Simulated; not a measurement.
## NaBr (001) on V(100): work function and capacitance

How does NaBr (001) on V(100) act as a gate dielectric or work-function layer?

Main program and level: unnamed code; plane-wave DFT, PBE-D3(BJ), built-in PAW, in the first sound run; inputs show where later runs differ.

## 1. Set-up

The cell holds 10 atoms: 10 V. Cell: a = 4.221 Å, b = 4.221 Å, c = 24.097 Å, α = 90.0°, β = 90.0°, γ = 90.0°. Vacuum lies along c.

## 2. The bare metal

The metal alone, strained to the film's lattice, gives the work function from which the change is counted. The dipole correction removes the false field that a one-sided slab makes across the periodic vacuum, so each face gets a flat vacuum level of its own.

input.yaml

```yaml
crystal:
  lattice:
    - [4.22142748, 0.0, 0.0]
    - [0.0, 4.22142748, 0.0]
    - [0.0, 0.0, 24.0965904987]
  atoms:
    - { symbol: V, position: [0.0, 0.0, 0.3734968231] }
    - { symbol: V, position: [0.5, 0.5, 0.3734968231] }
    - { symbol: V, position: [0.0, 0.5, 0.4367484116] }
    - { symbol: V, position: [0.5, 0.0, 0.4367484116] }
    - { symbol: V, position: [0.0, 0.0, 0.5] }
    - { symbol: V, position: [0.5, 0.5, 0.5] }
    - { symbol: V, position: [0.0, 0.5, 0.5632515884] }
    - { symbol: V, position: [0.5, 0.0, 0.5632515884] }
    - { symbol: V, position: [0.0, 0.0, 0.6265031769] }
    - { symbol: V, position: [0.5, 0.5, 0.6265031769] }
kpoints:
  mp_grid: { grid: [8, 8, 1] }
hamiltonian:
  xc: pbe
  dispersion: d3bj
scf:
  occupations: { method: fermi_dirac, width: 0.1 }
  convergence: { dr2_threshold: 1.0e-09 }
efield:
  axis: 3
  dipole_correction: true
  ramp_position: 0.97
  ramp_width: 0.06
relax:
  f_tol: 0.01
  max_steps: 90
  constraints: [{ sites: [0, 1, 2, 3] }]
output:
  write_potential: true
  write_density: true
  volumetric_format: npy
```

Run with:

```
$ dft run input.yaml --threads 4 --pin off --max-ram 12288MiB --backend cpu --events-out ev --progress --plain --runs-dir out
```

Numbers of over 12 decimals in the logs are rounded to 6 here.

Log:

```text
Engine: dft, aarch64-unknown-linux-gnu
Pseudopotentials: kind: paw
Pseudopotential: V, paw, valence charge 13, recommended cutoff 420 eV (normal), V.paw
Functional definition: PBE
  parameter kappa = 0.804
  parameter beta = 0.066725
  exchange = pbe_x(kappa = kappa, mu = beta*pi^2/3)
  correlation = pbe_c(beta = beta)
Crystal: 10 atoms, lattice volume = 429.412 Å³
Basis set: ecut = 420 eV, 8277 PW (Γ), exchange–correlation on 60×60×324 points (8 copies of the dense FFT grid, shifted against one another)
Bands: 78, of which v1, the nominal top of the filled ones, is band 65 counted from 1 (64 counted from 0)
Symmetry: 16 space group operations
k-points: 15 of 64
Non-local potential: V, projectors of the file, l = 0: 3, l = 1: 2, l = 2: 3, l = 3: 1
PAW form: soft (Blöchl's): semilocal exchange-correlation on the pseudo side does not see the compensation charge
PAW one-centre angular grid: V, 590 points (default); XC on 64 Gauss nodes
Initial density: superposition of atomic densities (neutral atoms: chi_scale 0, normalization atom), corrected by the library's trained network
Initial wavefunctions: pseudopotential atomic-orbital guess
Functional: x = pbe(κ = 0.804, μ = 0.219515), c = pbe(β = 0.066725)
SCF iter   1: F=—  HF=-29123.060190 eV  |F-HF|=—  |Δ(HF+E_count)|=         —  Δρ=7.29e-3  dr2=2.12e-1  ethr=1.77e-3  p=0.000 e·Å  D=2.70e-13 V/Å  ΔV_dip=-0.00 eV  dr2_dipole=1.75e-8  V_vac-E_F(+/−)=3.89/3.89 eV  ⟨swp⟩=9.6  Hψ=4856  notcnv=0
efield: sawtooth ramp at fractional position 0.9700 (set: `efield.ramp_position`, or a place that a band, a saddle search or an elastic batch's reference lends), width 0.0600; the density the first Hamiltonian is built on has a dipole p = 0.000 e·Å; the dipole correction subtracts the counter field D = 2.70e-13 V/Å, which shifts the + side's vacuum level by -0.00 eV against the − side's; the planar-averaged density in the ramp window peaks in size at 2.8e-5 e/Å³
preconditioner: auto → LDOS  [metal: Δε(μ)=0.009 eV  Ē_g=2.419 eV  σ=0.100 eV  W_gap=0.02  n_scr=88 (ndim 8)  ℏωp=12.7 eV  f_vac=0.598  D(μ)=16.48/eV (n_scr^D=140)  β→1.0]
SCF iter   2: F=—  HF=-29123.055209 eV  |F-HF|=—  |Δ(HF+E_count)|=   4.98e-3  Δρ=4.97e-3  dr2=7.97e-2  ethr=1.63e-4  p=0.000 e·Å  D=6.33e-6 V/Å  ΔV_dip=-0.00 eV  dr2_dipole=3.35e-8  V_vac-E_F(+/−)=3.84/3.84 eV  ⟨swp⟩=3.4  Hψ=2752  notcnv=0
SCF iter   3: F=—  HF=-29123.041404 eV  |F-HF|=—  |Δ(HF+E_count)|=   1.38e-2  Δρ=1.31e-3  dr2=1.50e-2  ethr=6.13e-5  p=0.000 e·Å  D=3.20e-6 V/Å  ΔV_dip=-0.00 eV  dr2_dipole=2.09e-9  V_vac-E_F(+/−)=3.85/3.85 eV  ⟨swp⟩=2.1  Hψ=1873  notcnv=0
SCF iter   4: F=—  HF=-29123.041355 eV  |F-HF|=—  |Δ(HF+E_count)|=   4.91e-5  Δρ=3.79e-4  dr2=8.46e-4  ethr=1.15e-5  p=0.000 e·Å  D=1.45e-6 V/Å  ΔV_dip=-0.00 eV  dr2_dipole=4.76e-10  V_vac-E_F(+/−)=3.87/3.87 eV  ⟨swp⟩=1.9  Hψ=1330  notcnv=0
SCF iter   5: F=—  HF=-29123.041337 eV  |F-HF|=—  |Δ(HF+E_count)|=   1.76e-5  Δρ=1.26e-4  dr2=1.77e-4  ethr=6.51e-7  p=0.000 e·Å  D=8.76e-7 V/Å  ΔV_dip=-0.00 eV  dr2_dipole=4.48e-11  V_vac-E_F(+/−)=3.88/3.88 eV  ⟨swp⟩=2.5  Hψ=1849  notcnv=0
SCF iter   6: F=—  HF=-29123.041365 eV  |F-HF|=—  |Δ(HF+E_count)|=   2.73e-5  Δρ=1.66e-4  dr2=1.36e-4  ethr=1.36e-7  p=0.000 e·Å  D=4.39e-7 V/Å  ΔV_dip=-0.00 eV  dr2_dipole=5.92e-13  V_vac-E_F(+/−)=3.89/3.89 eV  ⟨swp⟩=2.6  Hψ=1855  notcnv=0
SCF iter   7: F=—  HF=-29123.041336 eV  |F-HF|=—  |Δ(HF+E_count)|=   2.86e-5  Δρ=2.08e-5  dr2=3.50e-6  ethr=1.05e-7  p=0.000 e·Å  D=1.39e-7 V/Å  ΔV_dip=-0.00 eV  dr2_dipole=6.97e-13  V_vac-E_F(+/−)=3.90/3.90 eV  ⟨swp⟩=2.0  Hψ=1501  notcnv=0
SCF iter   8: F=—  HF=-29123.041400 eV  |F-HF|=—  |Δ(HF+E_count)|=   6.43e-5  Δρ=1.16e-5  dr2=9.55e-7  ethr=2.69e-9  p=0.000 e·Å  D=2.72e-8 V/Å  ΔV_dip=-0.00 eV  dr2_dipole=1.94e-11  V_vac-E_F(+/−)=3.90/3.90 eV  ⟨swp⟩=3.4  Hψ=2505  notcnv=0
SCF iter   9: F=—  HF=-29123.041401 eV  |F-HF|=—  |Δ(HF+E_count)|=   6.71e-7  Δρ=2.99e-6  dr2=4.20e-8  ethr=7.34e-10  p=-0.000 e·Å  D=-9.47e-9 V/Å  ΔV_dip=0.00 eV  dr2_dipole=7.36e-15  V_vac-E_F(+/−)=3.90/3.90 eV  ⟨swp⟩=2.3  Hψ=1631  notcnv=0
SCF iter  10: F=—  HF=-29123.041401 eV  |F-HF|=—  |Δ(HF+E_count)|=   5.43e-8  Δρ=9.90e-7  dr2=4.65e-9  ethr=3.23e-11  p=-0.000 e·Å  D=-4.88e-9 V/Å  ΔV_dip=0.00 eV  dr2_dipole=3.76e-12  V_vac-E_F(+/−)=3.90/3.90 eV  ⟨swp⟩=3.1  Hψ=2418  notcnv=0
SCF iter  11: F=—  HF=-29123.041401 eV  |F-HF|=—  |Δ(HF+E_count)|=   1.20e-8  Δρ=2.98e-7  dr2=1.51e-9  ethr=1.00e-12  p=0.000 e·Å  D=6.20e-10 V/Å  ΔV_dip=-0.00 eV  dr2_dipole=6.15e-13  V_vac-E_F(+/−)=3.90/3.90 eV  ⟨swp⟩=10.3  Hψ=7421  notcnv=0
SCF iter  12: F=-29123.041401 eV  HF=-29123.041401 eV  |F-HF|=1.60e-10  |Δ(HF+E_count)|=  8.00e-10  Δρ=1.87e-7  dr2=1.52e-10  ethr=1.00e-12  p=-0.000 e·Å  D=-5.08e-10 V/Å  ΔV_dip=0.00 eV  dr2_dipole=1.08e-12  V_vac-E_F(+/−)=3.90/3.90 eV  ⟨swp⟩=8.8  Hψ=6371  notcnv=0
SCF 1 converged in 12 iterations: F = -29123.041401 eV  dr2 = 1.52e-10
  greatest PAW one-centre occupation: 1.000 electrons in one spin orbital (limit 2), on the V atom at site 7 (counted from 0), in its partial waves of l = 0
relax step   1: F+E_penalty+E_count = -29123.04140118 eV  Δ(F+E_penalty+E_count) = +0.000e0 eV  max|allowed force component| = 1.229e0 eV/Å  Δτ_max = 0.0000 Å  (12 SCF iters, accepted)
Initial density: handed on by an earlier stage of this run
Initial wavefunctions: those handed on with the density
SCF iter   1: F=—  HF=-29123.720977 eV  |F-HF|=—  |Δ(HF+E_count)|=         —  Δρ=2.51e-2  dr2=8.98e0  ethr=3.10e-3  p=-0.000 e·Å  D=-3.57e-7 V/Å  ΔV_dip=0.00 eV  dr2_dipole=2.26e-1  V_vac-E_F(+/−)=3.96/3.96 eV  ⟨swp⟩=4.3  Hψ=2623  notcnv=0
efield: sawtooth ramp at fractional position 0.9700 (set: `efield.ramp_position`, or a place that a band, a saddle search or an elastic batch's reference lends), width 0.0600; the density the first Hamiltonian is built on has a dipole p = -0.000 e·Å; the dipole correction subtracts the counter field D = -3.57e-7 V/Å, which shifts the + side's vacuum level by +0.00 eV against the − side's; the planar-averaged density in the ramp window peaks in size at 4.0e-6 e/Å³
preconditioner: auto → LDOS  [metal: Δε(μ)=0.025 eV  Ē_g=2.581 eV  σ=0.100 eV  W_gap=0.06  n_scr=88 (ndim 8)  ℏωp=12.7 eV  f_vac=0.603  D(μ)=13.30/eV (n_scr^D=114)  β→1.0]
SCF iter   2: F=—  HF=-29123.624629 eV  |F-HF|=—  |Δ(HF+E_count)|=   9.63e-2  Δρ=2.37e-2  dr2=8.51e0  ethr=3.10e-3  p=0.064 e·Å  D=2.69e-2 V/Å  ΔV_dip=-0.65 eV  dr2_dipole=1.36e0  V_vac-E_F(+/−)=3.28/3.93 eV  ⟨swp⟩=3.5  Hψ=1948  notcnv=0
[...]
SCF iter  12: F=-29123.418446 eV  HF=-29123.418446 eV  |F-HF|=2.44e-10  |Δ(HF+E_count)|=   1.17e-8  Δρ=3.57e-7  dr2=7.69e-10  ethr=1.00e-12  p=0.015 e·Å  D=6.20e-3 V/Å  ΔV_dip=-0.15 eV  dr2_dipole=5.56e-12  V_vac-E_F(+/−)=3.74/3.89 eV  ⟨swp⟩=9.7  Hψ=7138  notcnv=0
SCF 3 converged in 12 iterations: F = -29123.418446 eV  dr2 = 7.69e-10
relax step   3: F+E_penalty+E_count = -29123.41844571 eV  Δ(F+E_penalty+E_count) = -6.374e-2 eV  max|allowed force component| = 1.087e-1 eV/Å  Δτ_max = 0.1566 Å  (12 SCF iters, accepted)
[...]
relax step   4: F+E_penalty+E_count = -29123.42096901 eV  Δ(F+E_penalty+E_count) = -2.523e-3 eV  max|allowed force component| = 1.295e-2 eV/Å  Δτ_max = 0.0272 Å  (10 SCF iters, accepted)
SCF iter   1: F=—  HF=-29123.421183 eV  |F-HF|=—  |Δ(HF+E_count)|=         —  Δρ=5.36e-4  dr2=7.71e-3  ethr=2.65e-5  p=0.014 e·Å  D=6.05e-3 V/Å  ΔV_dip=-0.15 eV  dr2_dipole=1.29e-3  V_vac-E_F(+/−)=3.75/3.89 eV  ⟨swp⟩=1.3  Hψ=1475  notcnv=0
efield: sawtooth ramp at fractional position 0.9700 (set: `efield.ramp_position`, or a place that a band, a saddle search or an elastic batch's reference lends), width 0.0600; the density the first Hamiltonian is built on has a dipole p = 0.014 e·Å; the dipole correction subtracts the counter field D = 6.05e-3 V/Å, which shifts the + side's vacuum level by -0.15 eV against the − side's; the planar-averaged density in the ramp window peaks in size at 4.0e-6 e/Å³
preconditioner: auto → LDOS  [metal: Δε(μ)=0.029 eV  Ē_g=2.548 eV  σ=0.100 eV  W_gap=0.07  n_scr=88 (ndim 8)  ℏωp=12.7 eV  f_vac=0.608  D(μ)=13.30/eV (n_scr^D=114)  β→1.0]
SCF iter   2: F=—  HF=-29123.421093 eV  |F-HF|=—  |Δ(HF+E_count)|=   9.08e-5  Δρ=3.91e-4  dr2=2.60e-3  ethr=5.93e-6  p=0.015 e·Å  D=6.23e-3 V/Å  ΔV_dip=-0.15 eV  dr2_dipole=8.13e-5  V_vac-E_F(+/−)=3.74/3.89 eV  ⟨swp⟩=1.0  Hψ=1350  notcnv=0
SCF iter   3: F=—  HF=-29123.421047 eV  |F-HF|=—  |Δ(HF+E_count)|=   4.61e-5  Δρ=8.14e-5  dr2=8.99e-5  ethr=2.00e-6  p=0.014 e·Å  D=6.10e-3 V/Å  ΔV_dip=-0.15 eV  dr2_dipole=1.36e-5  V_vac-E_F(+/−)=3.74/3.89 eV  ⟨swp⟩=1.4  Hψ=1179  notcnv=0
SCF iter   4: F=—  HF=-29123.420875 eV  |F-HF|=—  |Δ(HF+E_count)|=   1.72e-4  Δρ=1.54e-5  dr2=1.48e-6  ethr=6.91e-8  p=0.014 e·Å  D=6.08e-3 V/Å  ΔV_dip=-0.15 eV  dr2_dipole=1.02e-10  V_vac-E_F(+/−)=3.75/3.89 eV  ⟨swp⟩=2.0  Hψ=1519  notcnv=0
SCF iter   5: F=—  HF=-29123.420990 eV  |F-HF|=—  |Δ(HF+E_count)|=   1.15e-4  Δρ=6.33e-6  dr2=2.77e-7  ethr=1.14e-9  p=0.014 e·Å  D=6.06e-3 V/Å  ΔV_dip=-0.15 eV  dr2_dipole=3.93e-9  V_vac-E_F(+/−)=3.75/3.89 eV  ⟨swp⟩=3.1  Hψ=1938  notcnv=0
SCF iter   6: F=—  HF=-29123.420990 eV  |F-HF|=—  |Δ(HF+E_count)|=   1.49e-7  Δρ=2.04e-6  dr2=4.06e-8  ethr=2.13e-10  p=0.014 e·Å  D=6.05e-3 V/Å  ΔV_dip=-0.15 eV  dr2_dipole=2.49e-10  V_vac-E_F(+/−)=3.75/3.89 eV  ⟨swp⟩=2.4  Hψ=1593  notcnv=0
SCF iter   7: F=—  HF=-29123.420990 eV  |F-HF|=—  |Δ(HF+E_count)|=   3.71e-8  Δρ=9.14e-7  dr2=1.24e-8  ethr=3.12e-11  p=0.014 e·Å  D=6.03e-3 V/Å  ΔV_dip=-0.15 eV  dr2_dipole=4.35e-9  V_vac-E_F(+/−)=3.75/3.89 eV  ⟨swp⟩=2.5  Hψ=1730  notcnv=0
SCF iter   8: F=—  HF=-29123.420990 eV  |F-HF|=—  |Δ(HF+E_count)|=   3.83e-9  Δρ=3.78e-7  dr2=1.93e-9  ethr=9.52e-12  p=0.014 e·Å  D=6.03e-3 V/Å  ΔV_dip=-0.15 eV  dr2_dipole=4.12e-10  V_vac-E_F(+/−)=3.75/3.89 eV  ⟨swp⟩=2.3  Hψ=1637  notcnv=0
SCF iter   9: F=-29123.420990 eV  HF=-29123.420990 eV  |F-HF|=1.82e-10  |Δ(HF+E_count)|=   1.19e-9  Δρ=9.62e-8  dr2=5.22e-11  ethr=1.00e-12  p=0.014 e·Å  D=6.03e-3 V/Å  ΔV_dip=-0.15 eV  dr2_dipole=3.17e-12  V_vac-E_F(+/−)=3.75/3.89 eV  ⟨swp⟩=8.9  Hψ=6618  notcnv=0
SCF 5 converged in 9 iterations: F = -29123.420990 eV  dr2 = 5.22e-11
relax step   5: F+E_penalty+E_count = -29123.42098991 eV  Δ(F+E_penalty+E_count) = -2.090e-5 eV  max|allowed force component| = 2.214e-3 eV/Å  Δτ_max = 0.0023 Å  (9 SCF iters, accepted)
NSCF: frozen V_eff on 15 k-points
the band table was solved once a step of the walk had ended and its energy, with any forces and stress, was formed, with the checks that follow a solve (5281 applications of the Hamiltonian). They found nothing against the state; the energy, forces and stress were not computed again (output.eigenvalues in the input reference)
WARN: The output density's exchange-correlation potential varies sharply where the density is thin. Do not read a vacuum level from v_tot or v_xc, or from such a field of the output density. On a cell that repeats whose density bears no net charge and no dipole along the vacuum's axis use v_es (v_loc + v_h of the components); under efield.dipole_correction with no amplitude use v_es + v_field, which holds any externa [...]
SCF converged after 9 iterations
Free energy (F): -29123.420990 eV
Harris-Foulkes:  -29123.420990 eV  (|F-HF|=1.82e-10)
Internal energy: -29122.967030 eV  (E = F + TS)
E sigma→0 (E₀):  -29123.194010 eV
Entropy (-TS):   -0.453960 eV (-45.396 meV/atom)
Fermi energy:    2.769162 eV
Dipole field:    D = 0.006024 V/Å  (p = 0.014295 e·Å, saw-weighted, corrected)
Work function:   Φ+ = 3.7464 eV   Φ− = 3.8915 eV
Levels:          The Fermi level and band energies are counted from a zero that moves with the ramp; work functions are not
--- Per-component energies (eV) ---
  E_band       = -3259.524536
  E_kinetic    = 3353.482793
  E_local      = -178407.953376  (includes V_loc(G=0)·N_el)
  E_nonlocal   = -447.063222
  E_hartree    = 87934.070429
  E_xc         = -1296.965260
  E_vxc        = -1643.493842  (∫ρ·V_xc dr)
  E_paw        = -11130.587627  (= ΣΔE_a)
  E_vpaw       = -1982.717331  (= ΣTr[D̂ρ^β])
  E_aug_tail   = 0.002665  (compensation charges beyond the density's cutoff)
  E_efield     = 0.000043  (sawtooth field / dipole correction)
  E_vefield    = 0.076124  (∫n·V_field dr)
  E_ewald      = 70876.798555
  E_disp       = -4.752029  (pairwise vdW)
  E_smearing   = -0.453960  (= −TS)
  E_closure    = 0.000000  (closes the sum)
  Σ components = -29123.420990   (vs F -29123.420990, Δ=0.00e0)
--- Forces (eV/Å), atoms counted from 1 ---
  atom   1  V      0.00000000     0.00000000     1.24985151
  atom   2  V      0.00000000     0.00000000     1.24985151
  atom   3  V     -0.00000000    -0.00000000    -1.25156831
  atom   4  V     -0.00000000    -0.00000000    -1.25156831
  atom   5  V      0.00000000    -0.00000000     0.00101401
  atom   6  V      0.00000000     0.00000000     0.00101401
  atom   7  V      0.00000000     0.00000000     0.00221420
  atom   8  V     -0.00000000     0.00000000     0.00221420
  atom   9  V      0.00000000    -0.00000000    -0.00151347
  atom  10  V      0.00000000    -0.00000000    -0.00151347
  max |Σ_I F_I| component: 4.13e-6 eV/Å
--- Band table (eV; the first three rows and the last of 15) ---
  k-point 0: bands = [... 61 lower, 2.7524, 2.8402, 2.9878, 3.0072, 3.0072, 3.1559, 3.1559, 3.4427, ... 9 higher]
  k-point 1: bands = [... 61 lower, 2.6060, 2.7184, 2.8928, 2.9102, 3.0051, 3.0808, 3.1684, 3.3004, ... 9 higher]
  k-point 2: bands = [... 61 lower, 2.1851, 2.4848, 2.5698, 2.7453, 2.9924, 3.0343, 3.1749, 3.2247, ... 9 higher]
  k-point 14: bands = [... 61 lower, 2.3889, 2.4981, 2.4981, 2.5178, 2.5178, 3.1993, 3.1993, 3.4190, ... 9 higher]
--- Relaxed structure (5 steps of the walk, 5 accepted, 0 SCFs on fresh bases) ---
  F+E_penalty+E_count = -29123.42098991 eV   max|allowed force component| = 2.214e-3 eV/Å
  atoms:
    - { symbol: V, position: [0.0, 0.0, 0.373497] }
    - { symbol: V, position: [0.5, 0.5, 0.373497] }
    - { symbol: V, position: [0.0, 0.5, 0.436748] }
    - { symbol: V, position: [0.5, 0.0, 0.436748] }
    - { symbol: V, position: [0, 0, 0.497030] }
    - { symbol: V, position: [0.5, 0.5, 0.497030] }
    - { symbol: V, position: [0, 0.5, 0.559588] }
    - { symbol: V, position: [0.5, 0, 0.559588] }
    - { symbol: V, position: [0, 0, 0.612989] }
    - { symbol: V, position: [0.5, 0.5, 0.612989] }
```

Run time: 78 s. Hardware: 4 threads of Arm Neoverse V2, shared host; peak memory 0.8 GiB; 5.1 min of CPU time.

This run has no spin polarisation, although V can carry a moment.

Relaxation path:

```csv
step,energy less that of the first step (eV),largest force component (eV/Å)
1,0.0000,1.2288
2,-0.3133,0.5523
3,-0.3770,0.1087
4,-0.3796,0.0129
5,-0.3796,0.0022
```

The run keeps the 16 symmetry operations that it works with, so distortions that break them were not tested.

The atoms that moved most (Å):

```csv
atom,dx,dy,dz,length
V10,0.000,0.000,-0.326,0.326
V9,0.000,0.000,-0.326,0.326
V7,0.000,0.000,-0.088,0.088
V8,0.000,0.000,-0.088,0.088
V5,0.000,0.000,-0.072,0.072
V6,0.000,0.000,-0.072,0.072
```

Numbers from this step:

```yaml
energy_at_zero_smearing: -29123.1940 eV
work_function_upper_face: 3.746 eV
work_function_lower_face: 3.892 eV
dipole_along_the_normal: 0.01430 e·Å
step_between_the_vacuum_levels: -0.1451 eV
```

Running mean over 1.524 and then 2.985 Å of the planar mean; the ramp of the sawtooth is left out. Table of electron's electrostatic potential energy less the Fermi level by z:

```csv
z (Å),electron's electrostatic potential energy less the Fermi level (eV)
3.0,3.89
3.5,3.89
4.0,3.89
4.5,3.88
5.0,3.85
5.5,3.78
6.0,3.57
6.5,2.99
7.0,1.81
7.5,0.0763
8.0,-1.87
8.5,-3.79
9.0,-5.57
9.5,-7.01
10.0,-7.88
10.5,-8.19
11.0,-8.24
11.5,-8.26
12.0,-8.34
12.5,-8.52
13.0,-8.71
13.5,-8.73
14.0,-8.26
14.5,-7.15
15.0,-5.46
15.5,-3.38
16.0,-1.18
16.5,0.855
17.0,2.35
17.5,3.22
18.0,3.57
18.5,3.68
19.0,3.72
19.5,3.74
20.0,3.74
20.5,3.75
21.0,3.75
```

The relaxation took 5 steps and lowered the energy by 0.38 eV; the largest force on the free atoms ends at 0.0022 eV/Å.

The work function of the upper face is 3.75 eV.

[end of part 1 of 5]

[Logs are printed without paths, hosts, clocks, repeated set-up lines and the standing remarks that a program may print on its own settings, such as how far it seeks lower states.]

[Hosts, paths, dates, database ids (printed as entryN), source tags and the programs' standing remarks are cut or masked in the printed files.]

[Maps of the electrostatic potential energy from the program leave out the sawtooth potential of an applied field or a dipole correction, so their vacuum need not be flat; planar profiles and work functions include it.]
